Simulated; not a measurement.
Entries from a set of simulations; values are calculated unless marked as measured.

**Current across vacuum gaps: Li(100) / 3.5 Å vacuum / Li(100) and others**

The cell holds 28 atoms: 28 Li. Cell: a = 3.510 Å, b = 3.510 Å, c = 63.130 Å, α = 90.0°, β = 90.0°, γ = 90.0°. It derives from Li. Regions: left lead, 14 atoms (14 Li); right lead, 14 atoms (14 Li). Vacuum lies along c.

```
method                                        : plane-wave DFT, PBEsol, PAW files; density and current solved under bias between two reservoirs (Landauer), atoms on ideal sites
program                                       : unnamed code
settings of one run                           : cutoff 420 eV, 6×6×1 k-mesh, Fermi-Dirac occupations, smearing width 0.1 eV, left face Li(100), right face Li(100), gap 3.5 A, plane to plane
cost                                          : 4 runs, 6.5 min in all on 8 threads of AMD EPYC 9R45, shared host (the runs of this entry)
notes                                         : The program’s warnings: xc potential rough in thin density. On every other k-point the current at 4.5 Å differs by up to 1.4 % (at 0.5 V), a sign, though no proof, that the mesh serves.
I/V at 0.25 V, gap 3.5 Å                      : 0.6746 G0 per cell
I/V at 0.25 V, gap 4.5 Å                      : 0.3795 G0 per cell
I/V at 0.25 V, gap 5.5 Å                      : 0.1655 G0 per cell
I/V at 0.25 V, gap 6.5 Å                      : 0.04790 G0 per cell
decay constant β over all gaps                : 0.876 Å⁻¹
decay constant β between the two widest gaps  : 1.24 Å⁻¹
apparent barrier ħ²β²/8m from the widest gaps : 1.46 eV
```

Between the two widest gaps the current (at 0.25 V) falls by a factor of 3.5 per ångström (β = 1.2 Å⁻¹), an apparent barrier of 1.5 eV. The gaps are counted from plane to plane of nuclei.

[Logs are printed without paths, hosts, clocks, repeated set-up lines and the standing remarks that a program may print on its own settings, such as how far it seeks lower states.]

[Hosts, paths, dates, database ids (printed as entryN), source tags and the programs' standing remarks are cut or masked in the printed files.]
